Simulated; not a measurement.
# What CuAs3 (built on the sites of a database entry of Sb3Au) distorts into

Aim: this structure of CuAs3 (built on the sites of a database entry of Sb3Au) is to be tested for unstable modes, and one is followed downhill.

Program: an electronic-structure code. Level of theory: DFT PBEsol, scalar-relativistic, plane waves, PAW. Results are calculated unless marked as measured.

The structure was built from a prototype and need not be the compound's stable phase.

## (1) Set-up

It takes space group Im-3m (No. 229, cubic). Conventional cell: a = 5.179 Å, b = 5.179 Å, c = 5.179 Å, α = 90.00°, β = 90.00°, γ = 90.00°. As has 2 Cu at 2.59 Å and 4 As at 2.59 Å nearest. Nearest to Cu lie 6 As at 2.59 Å. Farther neighbours are not listed.

## (2) Phonons on a q mesh

The cell comes from relaxations at this level that are not shown. Stability and thermal properties need the whole zone. Linear response on a 2×2×2 q mesh gives force constants as far as a supercell of that size would.

File input.yaml:

```yaml
crystal:
  lattice:
    - [-2.5894909673, 2.5894909673, 2.5894909673]
    - [2.5894909673, -2.5894909673, 2.5894909673]
    - [2.5894909673, 2.5894909673, -2.5894909673]
  atoms:
    - { symbol: As, position: [0.0, 0.5, 0.5] }
    - { symbol: As, position: [0.5, 0.0, 0.5] }
    - { symbol: As, position: [0.5, 0.5, 0.0] }
    - { symbol: Cu, position: [0.0, 0.0, 0.0] }
kpoints:
  mp_grid: { grid: [10, 10, 10] }
hamiltonian:
  xc: pbesol
scf:
  occupations: { method: methfessel_paxton, width: 0.15 }
output:
  eigenvalues: true
phonons:
  method: dfpt
  qmesh: [2, 2, 2]
  temperatures: { t_max: 1000, t_step: 50 }
  qpath:
    path:
      - [[0.0, 0.0, 0.0], [0.5, -0.5, 0.5], [0.0, 0.0, 0.5], [0.0, 0.0, 0.0], [0.25, 0.25, 0.25], [0.5, -0.5, 0.5]]
      - [[0.25, 0.25, 0.25], [0.0, 0.0, 0.5]]
    npoints: 10
```

Run with:

```sh
dft run input.yaml --threads 8 --pin off --max-ram 14336MiB --backend cpu --events-out ev --progress --plain --runs-dir out
```

Numbers of over 12 decimals in the logs are rounded to 6 here.

Output:

```text
Engine: dft, aarch64-unknown-linux-gnu
Pseudopotentials: kind: paw
Pseudopotential: As, paw, valence charge 15, recommended cutoff 420 eV (normal), As.paw
Pseudopotential: Cu, paw, valence charge 19, recommended cutoff 420 eV (normal), Cu.paw
Functional definition: PBEsol
  exchange = pbesol_x
  correlation = pbesol_c
Crystal: 4 atoms, lattice volume = 69.455 Å³
Basis set: ecut = 420 eV, 1409 PW (Γ), exchange–correlation on 60×60×60 points (8 copies of the dense FFT grid, shifted against one another)
Bands: 39, of which v1, the nominal top of the filled ones, is band 32 counted from 1 (31 counted from 0)
Symmetry: 48 space group operations
k-points: 47 of 1000
Non-local potential: As, projectors of the file, l = 0: 2, l = 1: 2, l = 2: 3, l = 3: 1
Non-local potential: Cu, projectors of the file, l = 0: 3, l = 1: 2, l = 2: 3, l = 3: 1
PAW form: soft (Blöchl's): semilocal exchange-correlation on the pseudo side does not see the compensation charge
PAW frozen core: As, regenerated for the run's functional, and the local potential with it (the file was generated under x = pbe(κ = 0.804, μ = 0.219515), c = pbe(β = 0.066725))
PAW frozen core: Cu, regenerated for the run's functional, and the local potential with it (the file was generated under x = pbe(κ = 0.804, μ = 0.219515), c = pbe(β = 0.066725))
PAW one-centre angular grid: As, 590 points (default); XC on 64 Gauss nodes
PAW one-centre angular grid: Cu, 590 points (default); XC on 64 Gauss nodes
Initial density: superposition of atomic densities (neutral atoms: chi_scale 0, normalization atom), corrected by the library's trained network
Initial wavefunctions: pseudopotential atomic-orbital guess
Functional: x = pbesol(κ = 0.804, μ = 0.123457), c = pbesol(β = 0.046)
SCF iter   1: F=—  HF=-21027.247525 eV  |F-HF|=—  |Δ(HF+E_count)|=         —  Δρ=7.31e-3  dr2=2.07e-2  ethr=1.77e-3  ⟨swp⟩=5.4  Hψ=6293  notcnv=0  defer=11
preconditioner: auto → Kerker (q_TF=auto, 2.691 Å⁻¹)  [metal: Δε(μ)=0.011 eV  Ē_g=9.381 eV  σ=0.150 eV  W_gap=0.06  n_scr=18 (ndim 8)  ℏωp=22.7 eV  f_vac=0.000  D(μ)=2.13/eV (n_scr^D=12)]
SCF iter   2: F=—  HF=-21027.243871 eV  |F-HF|=—  |Δ(HF+E_count)|=   3.65e-3  S|Δr|=    0.00e0  Δρ=1.14e-3  dr2=7.12e-4  ethr=3.23e-5  ⟨swp⟩=2.9  Hψ=3832  notcnv=0  defer=11
SCF iter   3: F=—  HF=-21027.243823 eV  |F-HF|=—  |Δ(HF+E_count)|=   4.82e-5  S|Δr|=    0.00e0  Δρ=9.85e-4  dr2=5.27e-4  ethr=1.11e-6  ⟨swp⟩=2.0  Hψ=1969  notcnv=0  defer=11
SCF iter   4: F=—  HF=-21027.243754 eV  |F-HF|=—  |Δ(HF+E_count)|=   6.97e-5  S|Δr|=    0.00e0  Δρ=1.66e-4  dr2=1.82e-5  ethr=8.23e-7  ⟨swp⟩=2.0  Hψ=1933  notcnv=0  defer=11
SCF iter   5: F=—  HF=-21027.243749 eV  |F-HF|=—  |Δ(HF+E_count)|=   4.17e-6  S|Δr|=    0.00e0  Δρ=8.01e-5  dr2=5.27e-6  ethr=2.85e-8  ⟨swp⟩=2.0  Hψ=3078  notcnv=0  defer=11
SCF iter   6: F=—  HF=-21027.243751 eV  |F-HF|=—  |Δ(HF+E_count)|=   1.16e-6  S|Δr|=    0.00e0  Δρ=3.33e-5  dr2=8.40e-7  ethr=8.23e-9  ⟨swp⟩=2.0  Hψ=3170  notcnv=0  defer=11
SCF iter   7: F=—  HF=-21027.243751 eV  |F-HF|=—  |Δ(HF+E_count)|=   1.25e-7  S|Δr|=    0.00e0  Δρ=8.38e-6  dr2=5.82e-8  ethr=1.31e-9  ⟨swp⟩=2.0  Hψ=3235  notcnv=0  defer=11
SCF iter   8: F=—  HF=-21027.243751 eV  |F-HF|=—  |Δ(HF+E_count)|=   3.18e-9  S|Δr|=    0.00e0  Δρ=1.45e-6  dr2=1.50e-9  ethr=9.10e-11  ⟨swp⟩=2.0  Hψ=3221  notcnv=0  defer=11
SCF iter   9: F=—  HF=-21027.243751 eV  |F-HF|=—  |Δ(HF+E_count)|=  8.73e-11  S|Δr|=    0.00e0  Δρ=3.13e-7  dr2=4.12e-11  ethr=2.34e-12  ⟨swp⟩=2.0  Hψ=3078  notcnv=0  defer=11
SCF iter  10: F=-21027.243751 eV  HF=-21027.243751 eV  |F-HF|=3.64e-12  |Δ(HF+E_count)|=  7.28e-12  S|Δr|=    0.00e0  Δρ=4.34e-8  dr2=1.85e-12  ethr=1.00e-12  ⟨swp⟩=8.6  Hψ=9005  notcnv=0
SCF 1 converged in 10 iterations: F = -21027.243751 eV  dr2 = 1.85e-12
  greatest PAW one-centre occupation: 1.000 electrons in one spin orbital (limit 2), on the Cu atom at site 3 (counted from 0), in its partial waves of l = 0
Initial density: read from a saved state, or passed on in memory by an earlier SCF of this step, an earlier step, the calling program or the single point that the run made first
iter 1 solved again at ethr=2.41e-8 eV; its pass at ethr=3.10e-3 eV (dr2=1.55e-5 eV) is discarded
SCF iter   1: F=—  HF=-21027.243750 eV  |F-HF|=—  |Δ(HF+E_count)|=         —  Δρ=1.64e-7  dr2=1.35e-11  ethr=2.41e-8  ⟨swp⟩=3.2  Hψ=11373  notcnv=0
eigensolver tolerance schedule: the retry pair's looser diagonalisation over-reported the residual by 1145617.55 of it (diagonalisation noise at an unbounded share of the residual, at the tolerance the schedule requests for it); recorded, not acted on — ethr = c·dr2/N_el stays at c = 1.0e-1
preconditioner: auto → Kerker (q_TF=auto, 2.691 Å⁻¹)  [metal: Δε(μ)=0.020 eV  Ē_g=9.406 eV  σ=0.150 eV  W_gap=0.11  n_scr=18 (ndim 8)  ℏωp=22.7 eV  f_vac=0.000  D(μ)=2.07/eV (n_scr^D=12)]
SCF iter   2: F=—  HF=-21027.243751 eV  |F-HF|=—  |Δ(HF+E_count)|=   9.90e-7  S|Δr|=    0.00e0  Δρ=1.06e-7  dr2=3.25e-12  ethr=1.00e-12  ⟨swp⟩=3.3  Hψ=8520  notcnv=0
SCF iter   3: F=-21027.243751 eV  HF=-21027.243751 eV  |F-HF|=0.00e0  |Δ(HF+E_count)|=  3.64e-12  S|Δr|=    0.00e0  Δρ=4.78e-8  dr2=1.05e-12  ethr=1.00e-12  ⟨swp⟩=1.3  Hψ=3907  notcnv=0
SCF 2 converged in 3 iterations: F = -21027.243751 eV  dr2 = 1.05e-12
phonons: the bands overlap, so this run is a metal and interpolates without the dipole-dipole term. If the crystal is really an insulator or semiconductor, its LO-TO splitting is missing
NSCF: frozen V_eff on 47 k-points
NSCF: frozen V_eff on 171 k-points
DFPT response loops at q = (0, 0, 0) (fractional): preconditioner auto → Kerker (q_TF=auto, 2.691 Å⁻¹) (partly filled bands, converged f_vac=0.000); β = 1.00, the filter's whole step (`scf.mixing.beta` (0.50) is not read by the response loops under this deck's `scf.mixing.preconditioner`; to damp them name `kerker` or `kerker_dos`, under which they read `scf.mixing.beta`, and type it under 1.00, their step now; both keys bind the ground state too); Broyden in place of MSR1
NSCF: frozen V_eff on 564 k-points
DFPT response loops at q = (0, 0, -0.5) (fractional): mixed as the last ones told, above
NSCF: frozen V_eff on 342 k-points
DFPT response loops at q = (-0.5, -0.5, -0.5) (fractional): mixed as the last ones told, above
SCF converged after 10 iterations
Stability not checked: this state was not tested for a lower state beside it, because cold or Methfessel-Paxton smearing, or corrected tetrahedra, fill the levels in a way that the test cannot read (fill_not_monotonic; see scf.lower_state_search)
Free energy (F): -21027.243751 eV
Harris-Foulkes:  -21027.243751 eV  (|F-HF|=3.64e-12)
Internal energy: -21027.241561 eV  (E = F + TS)
E sigma→0 (E₀):  -21027.243203 eV
Entropy (-TS):   -0.002189 eV (-0.547 meV/atom)
Fermi energy:    12.708496 eV
--- Per-component energies (eV) ---
  E_band       = -1035.433146
  E_kinetic    = 609.952146
  E_local      = -9216.782884  (includes V_loc(G=0)·N_el)
  E_nonlocal   = -1611.282800
  E_hartree    = 4647.422225
  E_xc         = -325.810245
  E_vxc        = -354.030155  (∫ρ·V_xc dr)
  E_paw        = -7006.296927  (= ΣΔE_a)
  E_vpaw       = 241.865831  (= ΣTr[D̂ρ^β])
  E_aug_tail   = 0.000301  (compensation charges beyond the density's cutoff)
  E_ewald      = -8127.548866
  E_core_change = 3.105488  (= ΣΔE_core)
  E_smearing   = -0.002189  (= −TS)
  E_closure    = 0.000000  (closes the sum)
  Σ components = -21027.243751   (vs F -21027.243751, Δ=0.00e0)
--- Band table (eV; the first three rows and the last of 47) ---
  k-point 0: bands = [... 28 lower, 10.0798, 10.0798, 10.8332, 10.8332, 10.8332, 13.5687, 16.4719, 16.4719, ... 3 higher]
  k-point 1: bands = [... 28 lower, 9.7522, 9.8744, 10.5644, 10.7360, 11.3435, 14.1218, 16.7047, 16.7310, ... 3 higher]
  k-point 2: bands = [... 28 lower, 9.9107, 10.0508, 10.4997, 10.5723, 12.2816, 15.0927, 17.0217, 17.2408, ... 3 higher]
  k-point 46: bands = [... 28 lower, 9.9706, 9.9706, 12.7150, 12.7150, 12.7150, 15.1968, 20.1738, 20.1738, ... 3 higher]
--- Phonons (Γ-DFPT): 3 representative perturbations + reference (Σ response iterations 9) ---
  ASR residual: 1.937e-5 → 0.000e0 eV/Å²; symmetrization residual: 1.990e-5 eV/Å²
  ASR residual per site (eV/Å²): 1.94e-5 1.94e-5 1.94e-5 7.23e-6
  Γ frequencies (cm⁻¹): -51.01 -51.01 -51.01 0.00 0.00 0.00 91.53 91.53 91.53 149.85 149.85 149.85
--- Phonons (arbitrary-q DFPT): 3 irreducible q on the 2×2×2 mesh ---
  q = [0.0000, 0.0000, 0.0000] (star 1, of the zone-centre solve; hermiticity 1.07e-5, symmetrization 1.02e-11): -51.01 -51.01 -51.01 -0.00 -0.00 0.00 91.53 91.53 91.53 149.85 149.85 149.85
  q = [0.0000, 0.0000, -0.5000] (star 6, 7 solved perturbations in 1752 linear systems a pass and spin channel, the states on 282 of 1000 k-point pairs; hermiticity 3.46e-6, symmetrization 7.15e-12): -119.13 -43.96 62.42 80.31 85.42 131.35 133.26 143.36 154.83 174.91 178.08 181.99
  q = [-0.5000, -0.5000, -0.5000] (star 1, 3 solved perturbations in 375 linear systems a pass and spin channel, the states on 171 of 1000 k-point pairs; hermiticity 6.61e-6, symmetrization 9.15e-12): -23.33 -23.33 -23.33 44.08 44.08 44.08 87.07 87.07 87.07 158.98 158.98 158.98
  sum rule: each row above includes the acoustic sum rule's correction from the zone centre's row sums; it moved no ω² by more than (0.27 cm⁻¹)²
  mesh force constants: q→R imaginary residual 9.02e-18; ASR residual 1.937e-5 → 0.000e0 eV/Å²; symmetrization residual 6.217e-15 eV/Å²
  interpolated dispersion: 62 rows × 12 modes
  density of states and harmonic sums: on the 18×18×18 q-mesh, interpolated from the force constants of a 2×2×2 supercell (no non-analytic term)
  largest difference from the sums on the solved wave vectors: F 2.93e-1 eV, S 3.95e-4 and C_V 1.06e-4 eV/K
  zero-point energy: 0.076085 eV/cell   skipped modes (ω ≤ 0): 283, of them read as no rigid motion or as one in doubt: 280 (1.434e0 modes/cell left out, lowest -119.13 cm⁻¹)   left out of the sums: 1.20e-1 of the cell's modes: C_V's classical limit lies that fraction below 3 k_B per atom; for a crystal, a wire or a layer, F and S can be off by more, and a phonons.interpolated_qmesh denser along its periods is the remedy for the sampling
```

Run time: 1.7 min. Hardware: 8 threads of Arm Neoverse V2, shared host; peak memory 2.1 GiB; 13 min of CPU time.

In the SCF lines HF is the Harris–Foulkes energy and dr2 the Hartree energy of the density residual, in eV; the loop may stop once dr2 is under the threshold and the program's other checks hold. Hψ counts applications of the Hamiltonian.

This step gave:

* volume per atom: 17.36 Å³
* gap on the k-mesh: 0 eV
* sum-rule residual before enforcement: 1.94e-5 eV/Å²
* lowest frequency on the path: -119.1 cm⁻¹
* point group: m-3m
* highest frequency on the path or at a solved wavevector: 188.9 cm⁻¹
* highest optical mode at the zone centre (no LO-TO term): 149.8 cm⁻¹
* lowest optical zone-centre mode: -51.01 cm⁻¹
* lowest mode on the q mesh (acoustic modes at Γ apart): -119.1 cm⁻¹

Frequencies (cm⁻¹) solved at each irreducible wavevector; negative means imaginary. Frequencies by wavevector, by row:

| q in reciprocal lattice units | star | mode 1 | mode 2 | mode 3 | mode 4 | mode 10 | mode 11 | mode 12 |
| --- | --- | --- | --- | --- | --- | --- | --- | --- |
| 0 0 0 | 1 | -51 | -51 | -51 | 0 | 149.8 | 149.8 | 149.8 |
| 0 0 -0.5 | 6 | -119.1 | -44 | 62.4 | 80.3 | 174.9 | 178.1 | 182 |
| -0.5 -0.5 -0.5 | 1 | -23.3 | -23.3 | -23.3 | 44.1 | 159 | 159 | 159 |

Interpolated from a 2×2×2 q mesh, rough between the solved points. The phonon branches at the labelled points (cm⁻¹):

| point | branch 1 | branch 2 | branch 3 | branch 4 | branch 9 | branch 10 | branch 11 | branch 12 |
| --- | --- | --- | --- | --- | --- | --- | --- | --- |
| Γ | -51 | -51 | -51 | 0 | 92 | 150 | 150 | 150 |
| halfway | -89 | -89 | 44 | 52 | 149 | 149 | 174 | 189 |
| H | -23 | -23 | -23 | 44 | 87 | 159 | 159 | 159 |
| halfway | -80 | 19 | 54 | 62 | 137 | 148 | 150 | 151 |
| N | -119 | -44 | 62 | 80 | 155 | 175 | 178 | 182 |
| halfway | -92 | 46 | 48 | 76 | 135 | 146 | 147 | 152 |
| Γ | -51 | -51 | -51 | 0 | 92 | 150 | 150 | 150 |
| halfway | 55 | 55 | 82 | 88 | 140 | 142 | 149 | 149 |
| P | -12 | -12 | 104 | 129 | 147 | 175 | 175 | 175 |
| halfway | 30 | 30 | 75 | 107 | 131 | 144 | 147 | 147 |
| H | -23 | -23 | -23 | 44 | 87 | 159 | 159 | 159 |
| jump to P | -12 | -12 | 104 | 129 | 147 | 175 | 175 | 175 |
| halfway | -33 | 54 | 58 | 97 | 151 | 172 | 174 | 175 |
| N | -119 | -44 | 62 | 80 | 155 | 175 | 178 | 182 |

Symmetry leaves 3 wavevectors to solve. The lowest mode among them, the acoustic zeros apart, lies at q = (0, 0, -0.5) and is imaginary, 119.1i cm⁻¹, so the energy falls along it.

## (3) The mode frozen in, largest atomic shift 0 Å

The mode followed lies at Γ with frequency 51.0i cm⁻¹ and is 3-fold degenerate, one of the unstable modes though not the softest. At small amplitude the distorted cell has space group no. 155 by a symmetry search on the positions. The undistorted cell that holds it gives the zero of energy on the same k mesh.

input.yaml, the sections that differ from step 2:

```yaml
output:
  forces: true
  stress: true
  eigenvalues: true
# crystal, kpoints, hamiltonian, scf: as in step 2
# phonons: removed
```

Output:

```text
[...]
Crystal: 4 atoms, lattice volume = 69.455 Å³
Basis set: ecut = 420 eV, 1409 PW (Γ), exchange–correlation on 60×60×60 points (8 copies of the dense FFT grid, shifted against one another)
Bands: 39, of which v1, the nominal top of the filled ones, is band 32 counted from 1 (31 counted from 0)
Symmetry: 48 space group operations
[...]
k-points: 47 of 1000
[...]
k-point 0: bands = [... 28 lower, 10.0798, 10.0798, 10.8332, 10.8332, 10.8332, 13.5688, 16.4719, 16.4719, ... 3 higher]
  k-point 1: bands = [... 28 lower, 9.7522, 9.8745, 10.5644, 10.7360, 11.3435, 14.1219, 16.7047, 16.7310, ... 3 higher]
  k-point 2: bands = [... 28 lower, 9.9107, 10.0508, 10.4998, 10.5724, 12.2816, 15.0928, 17.0218, 17.2409, ... 3 higher]
  k-point 46: bands = [... 28 lower, 9.9706, 9.9706, 12.7151, 12.7151, 12.7151, 15.1969, 20.1738, 20.1738, ... 3 higher]
[key lines of the parts left out:]
SCF converged after 7 iterations
Free energy (F): -21027.243751 eV
Fermi energy:    12.708551 eV
P = ⅓ Tr σ = 0.0046 GPa (0.046 kbar)
```

Wall time 1.1 s (8 threads); peak memory 0.49 GiB.

This step gave:

```
pressure                         : 0.004579 GPa
energy from the undistorted cell : 0 meV/atom
```

The run ends at a pressure of 0.00 GPa.

## (4) The mode frozen in, largest atomic shift 0.04 Å

The atoms are moved along the unstable eigenvector, the largest shift by 0.04 Å, with the cell fixed.

input.yaml, the sections that differ from step 3:

```yaml
crystal:
  lattice:
    - [-2.5894909673, 2.5894909673, 2.5894909673]
    - [2.5894909673, -2.5894909673, 2.5894909673]
    - [2.5894909673, 2.5894909673, -2.5894909673]
  atoms:
    - { symbol: As, position: [0.0, 0.4945386426, 0.5054613574] }
    - { symbol: As, position: [0.5054613574, 0.0109227148, 0.5054613574] }
    - { symbol: As, position: [0.4945386426, 0.4945386426, -0.0109227148] }
    - { symbol: Cu, position: [0.0, 0.0, 0.0] }
# kpoints, hamiltonian, scf, output: as in step 3
```

Output:

```text
[...]
Crystal: 4 atoms, lattice volume = 69.455 Å³
Basis set: ecut = 420 eV, 1409 PW (Γ), exchange–correlation on 60×60×60 points (8 copies of the dense FFT grid, shifted against one another)
Bands: 39, of which v1, the nominal top of the filled ones, is band 32 counted from 1 (31 counted from 0)
Symmetry: 6 space group operations
[...]
k-points: 116 of 1000 (time reversal used)
[...]
k-point 0: bands = [... 28 lower, 10.0807, 10.0807, 10.8303, 10.8303, 10.8343, 13.5716, 16.4573, 16.4573, ... 3 higher]
  k-point 1: bands = [... 28 lower, 9.7565, 9.8827, 10.5683, 10.7344, 11.3439, 14.1187, 16.6798, 16.7147, ... 3 higher]
  k-point 2: bands = [... 28 lower, 9.9047, 10.0431, 10.4988, 10.5894, 12.2824, 15.0810, 17.0166, 17.1587, ... 3 higher]
  k-point 115: bands = [... 28 lower, 9.9660, 9.9660, 12.7039, 12.7245, 12.7245, 15.1970, 20.0025, 20.1183, ... 3 higher]
[key lines of the parts left out:]
SCF converged after 7 iterations
Free energy (F): -21027.245457 eV
Fermi energy:    12.693628 eV
P = ⅓ Tr σ = 0.3627 GPa (3.627 kbar)
```

Wall time 3.7 s (8 threads); peak memory 0.56 GiB.

This step gave:

```
pressure                         : 0.3627 GPa
energy from the undistorted cell : -0.484 meV/atom
```

The energy, extrapolated to zero smearing, is -0.48 meV/atom against the undistorted cell.

The run ends at a pressure of 0.36 GPa, with forces up to 0.018 eV/Å.

## (5) Energy along the mode, all amplitudes (two of the runs are shown above)

An imaginary frequency means negative curvature, so the energy should fall and then rise again as anharmonic terms take over.

This step gave:

| Quantity | Value |
| --- | --- |
| depth at the lowest point sampled | 0.484 meV/atom |
| largest atomic shift at that point | 0.04 Å |

Table of energy from the parent by largest atomic shift:

| largest atomic shift (Å) | energy from the parent (meV/atom) |
| --- | --- |
| 0.0000 | 0 |
| 0.0400 | -0.484 |
| 0.0800 | 1.11 |
| 0.1400 | 21.5 |

Displacement at unit largest shift by atom:

| atom | x (Å) | y (Å) | z (Å) | size |
| --- | --- | --- | --- | --- |
| As1 | 0.000 | 0.707 | -0.707 | 1.000 |
| As2 | 0.707 | 0.000 | 0.707 | 1.000 |
| As3 | -0.707 | -0.707 | 0.000 | 1.000 |
| Cu4 | 0.000 | 0.000 | 0.000 | 0.000 |

The lowest of the steps tried is at 0.04 Å, 0.484 meV/atom below the parent; the bottom of the well need not coincide with a step.

(Part 1 of 2 ends here.)

[Logs are printed without paths, hosts, clocks, repeated set-up lines and the standing remarks that a program may print on its own settings, such as how far it seeks lower states.]

[Hosts, paths, dates, database ids (printed as entryN), source tags and the programs' standing remarks are cut or masked in the printed files.]
